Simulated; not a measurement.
# Quasi-harmonic thermodynamics of PN (hypothetical, Fm-3m), part 3 of 3

Wanted: α(T), C_P(T) and B(T) of PN (hypothetical) in the quasi-harmonic approximation. The crystal structure is hypothetical: it was made by swapping elements on a known structure type.

DFT PBE, scalar-relativistic, plane waves, PAW.

So far. Step 5 (A run with changed settings): The run ends at a pressure of 0.00 GPa. Step 6 (Tight relaxation): The residual pressure is -0.0010 GPa, small enough for phonons. The relaxed cell has a = 4.352 Å (conventional setting).

## Step 10: Phonons of the refused cell

The study refused this cell, so its phonons are run alone to see which modes are imaginary.

input.yaml

```yaml
crystal:
  lattice:
    - [1.5385965437, 0.8883091287, 2.51251895]
    - [-1.5385965437, 0.8883091287, 2.51251895]
    - [0.0, -1.7766182573, 2.5125189501]
  atoms:
    - { symbol: P, position: [0.5, 0.5, 0.5] }
    - { symbol: "N", position: [0.0, 0.0, 0.0] }
kpoints:
  mp_grid: { grid: [16, 16, 16] }
hamiltonian:
  xc: pbe
scf:
  occupations: { method: gaussian, width: 0.02 }
output:
  eigenvalues: true
phonons:
  method: dfpt
  qmesh: [4, 4, 4]
  temperatures: { t_max: 1000, t_step: 50 }
  qpath:
    path:
      - [[0.0, 0.0, 0.0], [0.5, 0.50000017, 1.7e-07], [0.62500004, 0.62500026, 0.25000022]]
      - [[0.75000013, 0.37500039, 0.37500026], [0.0, 0.0, 0.0], [0.50000009, 0.50000026, 0.50000017], [0.75000009, 0.50000035, 0.25000026], [0.5, 0.50000017, 1.7e-07]]
    npoints: 10
```

Launch:

```sh
> dft run input.yaml --threads 4 --pin off --max-ram 8192MiB --backend cpu --events-out ev --progress --plain --runs-dir out
```

Numbers of over 12 decimals in the logs are rounded to 6 here.

Log:

```text
[...]
Crystal: 2 atoms, lattice volume = 20.604 Å³
Basis set: ecut = 420 eV, 411 PW (Γ), exchange–correlation on 48×48×48 points (8 copies of the dense FFT grid, shifted against one another)
Bands: 9, of which v1, the nominal top of the filled ones, is band 5 counted from 1 (4 counted from 0)
Symmetry: 48 space group operations
k-points: 145 of 4096
[...]
SCF iter   1: F=—  HF=-1137.392894 eV  |F-HF|=—  |Δ(HF+E_count)|=         —  Δρ=1.87e-3  dr2=3.36e-4  ethr=1.77e-3  ⟨swp⟩=6.2  Hψ=10264  notcnv=0
[...]
SCF iter   6: F=-1137.393000 eV  HF=-1137.393000 eV  |F-HF|=3.18e-12  |Δ(HF+E_count)|=  1.27e-11  Δρ=1.64e-7  dr2=5.92e-12  ethr=1.00e-12  ⟨swp⟩=4.4  Hψ=6644  notcnv=0
SCF 1 converged in 6 iterations: F = -1137.393000 eV  dr2 = 5.92e-12
[...]
SCF iter   6: F=-1137.393000 eV  HF=-1137.393000 eV  |F-HF|=0.00e0  |Δ(HF+E_count)|=  2.27e-13  Δρ=2.26e-9  dr2=9.29e-16  ethr=1.00e-12  ⟨swp⟩=1.1  Hψ=3376  notcnv=0
SCF 2 converged in 6 iterations: F = -1137.393000 eV  dr2 = 9.29e-16
phonons: the bands overlap, so this run is a metal and interpolates without the dipole-dipole term. If the crystal is really an insulator or semiconductor, its LO-TO splitting is missing
NSCF: frozen V_eff on 145 k-points
[...]
DFPT response loops at q = (0, 0, 0) (fractional): preconditioner auto → Kerker (q_TF=auto, 2.419 Å⁻¹) (partly filled bands, converged f_vac=0.000); β = 1.00, the filter's whole step (`scf.mixing.beta` (0.50) is not read by the response loops under this deck's `scf.mixing.preconditioner`; to damp them name `kerker` or `kerker_dos`, under which they read `scf.mixing.beta`, and type it under 1.00, their step now; both keys bind the ground state too); Broyden in place of MSR1
[...]
SCF converged after 6 iterations
Free energy (F): -1137.393000 eV
[...]
Internal energy: -1137.392931 eV  (E = F + TS)
E sigma→0 (E₀):  -1137.392965 eV
Entropy (-TS):   -0.000069 eV (-0.035 meV/atom)
Fermi energy:    12.173848 eV
[...]
--- Band table (eV; the first three rows and the last of 145) ---
[...]
--- Phonons (Γ-DFPT): 2 representative perturbations + reference (Σ response iterations 6) ---
  ASR residual: 1.049e-4 → 0.000e0 eV/Å²; symmetrization residual: 3.075e-7 eV/Å²
  ASR residual per site (eV/Å²): 3.10e-5 1.05e-4
  Γ frequencies (cm⁻¹): -562.60 -562.60 -562.60 0.00 0.00 0.00
--- Phonons (arbitrary-q DFPT): 8 irreducible q on the 4×4×4 mesh ---
  q = [0.0000, 0.0000, 0.0000] (star 1, of the zone-centre solve; hermiticity 5.48e-8, symmetrization 8.38e-15): -562.60 -562.60 -562.60 -0.00 0.00 0.00
  q = [0.0000, 0.0000, 0.2500] (star 8, 4 solved perturbations on 2176 of 4096 k-point pairs; hermiticity 6.13e-8, symmetrization 3.06e-8): -200.52 -200.52 160.87 160.87 207.93 398.80
[...]
sum rule: each row above includes the acoustic sum rule's correction from the zone centre's row sums; it moved no ω² by more than (1.43 cm⁻¹)²
  mesh force constants: q→R imaginary residual 1.71e-17; ASR residual 1.049e-4 → 0.000e0 eV/Å²; symmetrization residual 3.553e-15 eV/Å²
  interpolated dispersion: 62 rows × 6 modes
  density of states and harmonic sums: on the 24×24×24 q-mesh, interpolated from the force constants of a 4×4×4 supercell (no non-analytic term)
  largest difference from the sums on the solved wave vectors: F 1.65e-2 eV, S 2.58e-5 and C_V 9.29e-6 eV/K
  zero-point energy: 0.063520 eV/cell   skipped modes (ω ≤ 0): 935, of them read as no rigid motion or as one in doubt: 932 (2.251e0 modes/cell left out, lowest -562.60 cm⁻¹)   left out of the sums: 3.75e-1 of the cell's modes: C_V's classical limit lies that fraction below 3 k_B per atom; for a crystal, a wire or a layer, F and S can be off by more, and a phonons.interpolated_qmesh denser along its periods is the remedy for the sampling
```

Wall time 2.7 min (4 threads of Arm Neoverse V2, shared host); peak memory 2 GiB.

Numbers from this step:

| Property | Result |
| --- | --- |
| Γ frequencies | -562.6, -562.6, -562.6, 0, 0, 0 cm⁻¹ (negative: imaginary) |
| lowest frequency on the path | -562.6 cm⁻¹ |
| point group | m-3m |
| highest frequency | 506.3 cm⁻¹ |

No LO-TO term. The phonon branches at the labelled points (cm⁻¹):

```tsv
point	branch 1	branch 2	branch 3	branch 4	branch 5	branch 6
Γ	-563	-563	-563	0	0	0
halfway	-478	-478	36	180	180	382
X	-487	-487	-482	260	260	370
halfway	-484	-437	-400	257	274	372
U	-493	-309	-140	245	312	361
jump to K	-493	-309	-140	245	312	361
halfway	-417	-98	208	224	231	432
Γ	-563	-563	-563	0	0	0
halfway	-200	-200	161	161	208	399
L	102	102	287	287	320	477
halfway	-307	-303	227	275	285	419
W	-472	-472	222	270	326	326
halfway	-484	-457	-270	249	292	367
X	-487	-487	-482	260	260	370
```

The phonon branches as a text plot (rows in cm⁻¹):

```
    482 |                                    *******
    438 |                      **                   ***
    393 |      **     **    ***             *          *       *
    349 |    **  *****  ****     *                      ** **** *
    304 |               *** *                  ****************
    260 |        ***************           * **   ***************
    215 |       *           *  ** **        **      **** ***
    171 |   ****           *     ***      * *
    126 |   *                    *  *    * *
     82 |  * **                   ** *  ****   ****         *
     37 | *    *                    **  *     *    *
     -7 |*                            **
    -51 |                                          *
    -96 |   *                **** **         *
   -140 |                 * *                       *
   -185 |       *                *          *                *
   -229 |                * *                         *
   -274 |        *
   -318 |               ***       **      **          *
   -363 |  *      **                *                  *      *
   -407 |              **       **        *             *
   -451 |    **     * **       *  ***    *               *******
   -496 | ***  ****************     **   *                 ******
   -540 |**                          ****
         Γ           X  U|K            Γ         L        W     X
```

The phonon density of states has structure finer than the step of the table below, so its rows give means over 50 cm⁻¹, whole bins alone (the curve runs from -565 to 505 cm⁻¹). Peaks (cm⁻¹: height): -465.0: 0.0116, 255.0: 0.0388, 285.0: 0.0223, 365.0: 0.0136.

Tetrahedra on 24 24 24, mean over bins of 10 cm⁻¹. The phonon density of states by wavenumber; means over each step:

```tsv
wavenumber (cm⁻¹)	phonon density of states (1/cm⁻¹/cell)
-500	0.00320
-450	0.0101
-400	0.00670
-350	0.00495
-300	0.00421
-250	0.00375
-200	0.00342
-150	0.00318
-100	0.00304
-50	0.00173
0	0.00127
50	0.00202
100	0.00312
150	0.00440
200	0.0100
250	0.0218
300	0.0138
350	0.00575
400	0.00743
450	0.00494
```

No LO-TO term. The modes at Γ (shares of kinetic energy by element, %) (negative means imaginary):

```tsv
mode	frequency (cm⁻¹)	symmetry	P %	N %
1	-562.6	T1u	31	69
2	-562.6	T1u	31	69
3	-562.6	T1u	31	69
4	0.0	T1u	69	31
5	0.0	T1u	69	31
6	0.0	T1u	69	31
```

Displacements in mode 1 (-562.6 cm⁻¹), the largest set to 1:
```
P1   0.24 -0.06 -0.45
N2  -0.52  0.14  1.00
```

Phonopy on the run's constants, 21x21x21 mesh, Gaussian sigma 7.9 cm⁻¹. Table of modes by wavenumber; read off at these points; values in 1/cm⁻¹/cell:

```tsv
wavenumber (cm⁻¹)	N	P
-550.0	1.2e-4	5.3e-5
-525.0	2.4e-4	1.1e-4
-500.0	0.00150	7.2e-4
-475.0	0.00664	0.00327
-461.5	0.00799	0.00396
-450.0	0.00642	0.00319
-425.0	0.00561	0.00286
-400.0	0.00447	0.00239
-375.0	0.00337	0.00186
-350.0	0.00352	0.00202
-325.0	0.00242	0.00150
-300.0	0.00280	0.00187
-294.8	0.00316	0.00203
-275.0	0.00214	0.00141
-250.0	0.00193	0.00150
-225.0	0.00173	0.00158
-200.0	0.00199	0.00191
-175.0	0.00154	0.00159
-150.0	0.00138	0.00213
-125.0	0.00110	0.00193
-100.0	7.9e-4	0.00241
-75.0	8.1e-4	0.00186
-50.0	3.9e-4	0.00151
-25.0	3.1e-4	6.2e-4
0.0	1.0e-5	2.6e-5
25.0	1.6e-4	2.0e-4
50.0	9.2e-4	0.00167
75.0	0.00182	0.00209
100.0	0.00157	0.00162
125.0	0.00204	0.00116
150.0	0.00256	0.00172
175.0	0.00357	0.00271
200.0	0.00568	0.00412
225.0	0.00859	0.00687
250.0	0.0148	0.0123
253.7	0.0160	0.0133
275.0	0.0110	0.00727
300.0	0.00806	0.00732
325.0	0.00116	0.00242
350.0	0.00107	0.00338
364.8	0.00256	0.00782
371.8	0.00251	0.0084
375.0	0.00222	0.00795
400.0	0.00107	0.00613
425.0	0.00108	0.00557
450.0	7.6e-4	0.00406
475.0	4.6e-4	0.00259
500.0	1.8e-4	6.9e-4
525.0	0	0
```

The lowest solved frequency is -563 cm⁻¹, so the cell is unstable here and gives no valid free energy.

## Step 11: What came out

```
lowest frequency at the solved wavevectors : -563 cm⁻¹
```

What this shows: The relaxation moved the crystal from R-3m to Fm-3m; the results are of the latter. With imaginary harmonic modes at the relaxed cell the quasi-harmonic free energy is undefined, so no expansion is obtained for this phase at this level. The softest solved mode is 563i cm⁻¹ at q = (0, 0, 0), and 7 of 8 solved wavevectors carry a mode beyond 8i cm⁻¹.

[Logs are printed without paths, hosts, clocks, repeated set-up lines and the standing remarks that a program may print on its own settings, such as how far it seeks lower states.]

[Hosts, paths, dates, database ids (printed as entryN), source tags and the programs' standing remarks are cut or masked in the printed files.]

[A step with changed settings may run another functional than the one named; its input shows which.]

[Pressures of single members of a volume series are the stress at the run's cutoff; with an incomplete basis they can lie off −dE/dV of the same runs, and they are not shown converged.]
